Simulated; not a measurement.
## Simulated STM of Pt(110)-(2x1)-S added row: cost of one run

Plane-wave DFT, LDA, built-in PAW; Tersoff-Hamann images. The cell holds 10 atoms.

File input.yaml:

```yaml
crystal:
  lattice:
    - [3.92, 0.0, 0.0]
    - [0.0, 5.5437171645, 0.0]
    - [0.0, 0.0, 23.4437171645]
  atoms:
    - { symbol: Pt, position: [0.0, 0.0, 0.3625704892] }
    - { symbol: Pt, position: [0.0, 0.5, 0.3625704892] }
    - { symbol: Pt, position: [0.5, 0.25, 0.4216877905] }
    - { symbol: Pt, position: [0.5, 0.75, 0.4216877905] }
    - { symbol: Pt, position: [0.0, 0.0, 0.4746290962] }
    - { symbol: Pt, position: [0.0, 0.5, 0.4841642671] }
    - { symbol: Pt, position: [0.5, 0.2618756206, 0.5403299217] }
    - { symbol: Pt, position: [0.5, 0.7381243794, 0.5403299217] }
    - { symbol: Pt, position: [0.0, 0.0, 0.5860840973] }
    - { symbol: S, position: [0.5, 0.0, 0.6284153057] }
kpoints:
  mp_grid: { grid: [16, 12, 1] }
hamiltonian:
  xc: lda
scf:
  occupations: { method: fermi_dirac, width: 0.05 }
  convergence: { dr2_threshold: 1.0e-09 }
  n_extra_bands: 22
  mixing: { preconditioner: ldos }
efield:
  axis: 3
  dipole_correction: true
  ramp_position: 0.97
  ramp_width: 0.06
output:
  band_densities: [{ e_range: [-0.7, 0] }, { e_range: [0, 0.7] }]
  write_potential: true
  write_density: true
  volumetric_format: npy
```

Launch:

```console
$ dft run input.yaml --threads 4 --pin off --max-ram 6144MiB --backend cpu --events-out ev --progress --plain --runs-dir out
```

The cutoff in use is 420 eV. For reference, a run of the same kind (10 atoms, 6 k-points, 106 bands and 9,973 plane waves; 16 SCF cycles) took 9.7 s and 1.4 GiB on the same hardware.

Q: Estimate wall time and peak memory on 4 threads of Intel Xeon Platinum 8488C (Sapphire Rapids), shared host.

A cutoff of 420 eV is a sphere of radius 10.5 Å⁻¹, so a cell of 509 Å³ holds about V·G³/6π² = 9,957 plane waves. At two electrons a band, the 168 electrons need 84 bands, and 22 more are carried. Symmetry cuts the 16×12×1 mesh from 192 to 63 points. The run has 63 k-points, 106 bands and 9,973 plane waves. Taking the work of a cycle as k-points × spins × bands × plane waves, that is 10 times the reference, or 1.7 min at the reference's 16 cycles. The run needed 15 SCF cycles, which makes it about 95 s. One copy of the wavefunctions takes 0.99 GiB at 16 bytes a coefficient, against 0.095 GiB in the reference; grids, projectors and work arrays come on top. Measured: about 93 s, with a peak of 3.7 GiB. The estimate holds within 25 %.

[Logs are printed without paths, hosts, clocks, repeated set-up lines and the standing remarks that a program may print on its own settings, such as how far it seeks lower states.]

[Hosts, paths, dates, database ids (printed as entryN), source tags and the programs' standing remarks are cut or masked in the printed files.]
